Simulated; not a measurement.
# Lattice dynamics of F-terminated Sn(111) slab, 1 bilayer, part 3 of 3

Task: relax F-terminated Sn(111) slab, 1 bilayer, then find its harmonic phonons.

DFT PBE, scalar-relativistic, plane waves, PAW.

So far. Step 4 (Relaxing to small forces for the phonons): The largest force component left is 0.097 meV/Å, within the tolerances set. Step 5 (Modes at Γ): Before it was imposed, the acoustic sum rule was missed by 9.8e-4 eV/Å². Small misses are needed for a sound result but don't prove that mesh and cutoff are converged. The lowest optical mode is real, 53.2 cm⁻¹.

## (6) Phonons on a q mesh

Stability and thermal properties need the whole zone. Linear response on a 2×2×1 q mesh gives force constants as far as a supercell of that size would.

input.yaml reads:

```yaml
crystal:
  lattice:
    - [5.0217518774, 0.0, 0.0]
    - [-2.5108759387, 4.3489646974, 0.0]
    - [0.0, 0.0, 33.473511648]
  atoms:
    - { symbol: F, position: [0.0, 0.0, 0.1998743307] }
    - { symbol: F, position: [0.3333333333, 0.6666666667, 0.3329872999] }
    - { symbol: Sn, position: [0.0, 0.0, 0.2585217496] }
    - { symbol: Sn, position: [0.3333333333, 0.6666666667, 0.274339881] }
  periodic: [true, true, false]
kpoints:
  mp_grid: { grid: [10, 10, 1] }
hamiltonian:
  xc: pbe
scf:
  occupations: { method: methfessel_paxton, width: 0.15 }
output:
  eigenvalues: true
phonons:
  method: dfpt
  qmesh: [2, 2, 1]
  temperatures: { t_max: 1000, t_step: 50 }
  qpath:
    path:
      - [0.0, 0.0, 0.0]
      - [0.5, 0.0, 0.0]
      - [0.33333333, 0.33333333, 0.0]
      - [0.0, 0.0, 0.0]
    npoints: 10
```

On the command line:

```bash
$ dft run input.yaml --threads 8 --pin off --max-ram 14336MiB --backend cpu --events-out ev --progress --plain --runs-dir out
```

Numbers of over 12 decimals in the logs are rounded to 6 here.

What it wrote:

```text
[...]
Crystal: 4 atoms, lattice volume = 731.042 Å³
Basis set: ecut = 420 eV, 14397 PW (Γ), exchange–correlation on 72×72×450 points (8 copies of the dense FFT grid, shifted against one another)
Bands: 26, of which v1, the nominal top of the filled ones, is band 21 counted from 1 (20 counted from 0)
Symmetry: 12 space group operations
k-points: 14 of 100 (irreducible under 6 space group operations, time reversal used)
[...]
SCF iter   1: F=—  HF=-13664.996749 eV  |F-HF|=—  |Δ(HF+E_count)|=         —  Δρ=1.22e-3  dr2=1.60e-2  ethr=1.77e-3  ⟨swp⟩=12.6  Hψ=2561  notcnv=0
[...]
SCF iter   9: F=-13664.994019 eV  HF=-13664.994019 eV  |F-HF|=7.17e-10  |Δ(HF+E_count)|=   1.28e-8  S|Δr|=    0.00e0  Δρ=4.23e-8  dr2=7.24e-12  ethr=1.00e-12  ⟨swp⟩=18.9  Hψ=3266  notcnv=0
SCF 1 converged in 9 iterations: F = -13664.994019 eV  dr2 = 7.24e-12
[...]
NSCF: frozen V_eff on 14 k-points
[...]
DFPT response loops at q = (0, 0, 0) (fractional): preconditioner auto → none (partly filled bands, converged f_vac=0.832); β = 0.50; Broyden in place of MSR1
[...]
SCF converged after 9 iterations
[...]
Free energy (F): -13664.994019 eV
[...]
Internal energy: -13664.993703 eV  (E = F + TS)
E sigma→0 (E₀):  -13664.993940 eV
Entropy (-TS):   -0.000316 eV (-0.079 meV/atom)
Fermi energy:    -6.901233 eV
[...]
--- Band table (eV; the first three rows and the last of 14) ---
  k-point 0: bands = [... 17 lower, -10.1920, -10.1920, -7.7517, -6.9056, -6.9056, -5.0170, -3.5516, -3.5516, ... 1 higher]
  k-point 1: bands = [... 17 lower, -10.1906, -10.1792, -8.3265, -7.0199, -6.3267, -4.9308, -3.5668, -3.2853, ... 1 higher]
  k-point 2: bands = [... 17 lower, -10.1883, -10.1480, -9.0105, -7.2674, -5.7507, -4.7132, -3.2731, -2.5925, ... 1 higher]
  k-point 13: bands = [... 17 lower, -10.2108, -9.9600, -9.8651, -8.3944, -3.4920, -3.2008, -2.8486, -2.5750, ... 1 higher]
--- Phonons (Γ-DFPT): 8 representative perturbations + reference (Σ response iterations 42) ---
  ASR residual: 9.635e-4 → 0.000e0 eV/Å²; symmetrization residual: 2.579e-5 eV/Å²
[...]
ASR residual per site (eV/Å²): 7.80e-4 2.08e-4 6.20e-4 9.64e-4
[...]
--- Phonons (arbitrary-q DFPT): 2 irreducible q on the 2×2×1 mesh ---
  q = [0.0000, 0.0000, 0.0000] (star 1, of the zone-centre solve; hermiticity 2.50e-6, symmetrization 1.63e-12, taken by the last average 1.63e-5): -0.00 0.00 0.00 53.22 53.22 83.49 83.49 94.09 162.82 162.82 566.84 580.03
  q = [0.0000, -0.5000, 0.0000] (star 3, 12 solved perturbations on 31 of 100 k-point pairs; hermiticity 1.43e-6, symmetrization 1.73e-10, taken by the last average 1.82e-5): 16.73 23.54 33.90 52.37 87.62 93.46 96.08 131.53 149.32 175.25 551.64 554.37
  sum rule: each row above includes the acoustic sum rule's correction from the zone centre's row sums; it moved no ω² by more than (3.34 cm⁻¹)²
  mesh force constants: q→R imaginary residual 1.41e-17; ASR residual 9.635e-4 → 0.000e0 eV/Å²; symmetrization residual 1.421e-14 eV/Å²
  interpolated dispersion: 31 rows × 12 modes
  density of states and harmonic sums: on the 14×14×1 q-mesh, interpolated from the force constants of a 2×2×1 supercell (no non-analytic term)
  largest difference from the sums on the solved wave vectors: F 6.78e-3 eV, S 1.60e-5 and C_V 5.27e-6 eV/K
  zero-point energy: 0.120629 eV/cell   skipped modes (ω ≤ 0): 18, of them read as no rigid motion or as one in doubt: 15 (6.735e-1 modes/cell left out, lowest -16.13 cm⁻¹)   left out of the sums: 5.74e-2 of the cell's modes: C_V's classical limit lies that fraction below 3 k_B per atom; for a crystal, a wire or a layer, F and S can be off by more, and a phonons.interpolated_qmesh denser along its periods is the remedy for the sampling
```

Wall time 3 min (8 threads of Arm Neoverse V2, shared host); peak memory 3 GiB; 23 min of CPU time.

Numbers from this step:

```
sum-rule residual before enforcement                    : 9.64e-4 eV/Å²
lowest frequency on the path                            : -15.99 cm⁻¹
highest frequency on the path or at a solved wavevector : 580.0 cm⁻¹
lowest mode on the q mesh (acoustic modes at Γ apart)   : 16.73 cm⁻¹
```

Frequencies (cm⁻¹) solved at each irreducible wavevector; negative means imaginary. Frequencies by wavevector, by row:

```
q in reciprocal lattice units  star  mode 1  mode 2  mode 3  mode 4  mode 10  mode 11  mode 12
                        0 0 0     1       0       0       0    53.2    162.8    566.8      580
                     0 -0.5 0     3    16.7    23.5    33.9    52.4    175.2    551.6    554.4
```

Interpolated from a 2×2×1 q mesh. The phonon branches at the labelled points (cm⁻¹):

```
  point  branch 1  branch 2  branch 3  branch 4  branch 9  branch 10  branch 11  branch 12
      Γ         0         0         0        53       163        163        567        580
halfway       -16        17        40        53       163        169        559        568
      M        17        24        34        52       149        175        552        554
halfway        15        29        37        66       146        176        551        553
      K        20        20        44        79       136        177        550        550
halfway       -16        27        40        58       162        171        557        565
      Γ         0         0         0        53       163        163        567        580
```

Tetrahedra on a 14×14×1 mesh, mean over bins of 5 cm-1. Interpolated from a 2×2×1 q mesh. Table of phonon density of states by wavenumber; read off at these points:

```
wavenumber (cm⁻¹)  phonon density of states (1/cm⁻¹/cell)
              -18                                  0.0296
               -2                                  0.0138
               12                                  0.0514
               32                                  0.0668
               38                                   0.116
               48                                       0
               62                                  0.0334
               78                                  0.0180
               92                                   0.306
               98                                  0.0711
              112                                  0.0161
              128                                  0.0403
              142                                  0.0106
              162                                  0.0926
              172                                  0.0927
              178                                  0.0538
              192                                       0
              208                                       0
              228                                       0
              242                                       0
              258                                       0
              272                                       0
              292                                       0
              308                                       0
              322                                       0
              338                                       0
              358                                       0
              372                                       0
              388                                       0
              402                                       0
              422                                       0
              438                                       0
              452                                       0
              468                                       0
              488                                       0
              502                                       0
              518                                       0
              532                                       0
              552                                   0.169
              568                                  0.0315
              582                                  4.2e-4
```

The partial phonon density of states has structure finer than the step of the table below, so its rows give means over 25 cm⁻¹, whole bins alone (the curve runs from -26.2 to 607 cm⁻¹). Peaks (cm⁻¹: height): F 37.6: 0.0410, 53.5: 0.0480, 89.4: 0.133, 555.6: 0.0927; Sn -14.2: 0.0331, 33.6: 0.0438, 93.4: 0.0749, 125.2: 0.0201, 173.1: 0.0662, 555.6: 0.0136.

Phonopy on the run's constants, 13x13x1 mesh, Gaussian sigma 4.5 cm-1. Interpolated from a 2×2×1 q mesh. The partial phonon density of states by wavenumber; means over each step; values in 1/cm⁻¹/cell:

```
wavenumber (cm⁻¹)        F       Sn
                0  0.00597   0.0191
               25   0.0211   0.0393
               50   0.0355   0.0174
               75   0.0353   0.0196
              100   0.0584   0.0366
              125  0.00401   0.0153
              150  0.00366   0.0290
              175  0.00352   0.0434
              200   1.5e-5   1.8e-4
              225        0        0
              250        0        0
              275        0        0
              300        0        0
              325        0        0
              350        0        0
              375        0        0
              400        0        0
              425        0        0
              450        0        0
              475        0        0
              500        0        0
              525   8.3e-5   1.2e-5
              550   0.0504  0.00739
              575   0.0190  0.00290
```

Symmetry leaves 2 wavevectors to solve. The lowest mode among them, the acoustic zeros apart, lies at q = (0, -0.5, 0) and is real, 16.7 cm⁻¹. Between them the interpolated path dips to 16i cm⁻¹.

## (7) What came out

```json
{
  "space group after relaxation (within 0.01 Å)": "P-3m1",
  "area per atom": "5.46 Å²",
  "electronic character": "no gap on this mesh",
  "highest optical mode at the zone centre (no LO-TO term)": "580 cm⁻¹",
  "lowest optical zone-centre mode": "53.2 cm⁻¹",
  "lowest mode on the q mesh (acoustic modes at Γ apart)": "16.7 cm⁻¹",
  "highest frequency on the path or at a solved wavevector": "580 cm⁻¹",
  "imaginary modes on the 2×2×1 q mesh": "none"
}
```

**Reading.** No mode is imaginary at the 2 irreducible wavevectors solved, but between them the interpolated path dips to 16.0i cm⁻¹, so stability is not settled. The optical modes at Γ span 53 to 580 cm⁻¹. The highest mode in this list at Γ, 580.0 cm⁻¹, is mostly motion of F (86 % of the kinetic energy). The interpolated path dips to 16i cm⁻¹ between the solved wavevectors, which may come from the interpolation; a denser q mesh would tell. With no gap, or one that is small against the smearing, the frequencies hang on the k mesh and the smearing, most of all near Kohn anomalies. In a sheet or slab the interpolated bending branch near Γ is rough, since the rotational sum rule isn't imposed. A semilocal functional can close a gap that the real compound would have, so the metallic treatment may be an artefact of the level. Spin-orbit coupling is left out, which can matter for the heavy elements here. A phonon run warned that its eigensolver left some bands unconverged in a pass. The starting cell was built on a prototype and not taken from a measurement. These are harmonic frequencies at zero temperature: anharmonic shifts, linewidths and thermal expansion are left out.

[Logs are printed without paths, hosts, clocks, repeated set-up lines and the standing remarks that a program may print on its own settings, such as how far it seeks lower states.]

[Hosts, paths, dates, database ids (printed as entryN), source tags and the programs' standing remarks are cut or masked in the printed files.]
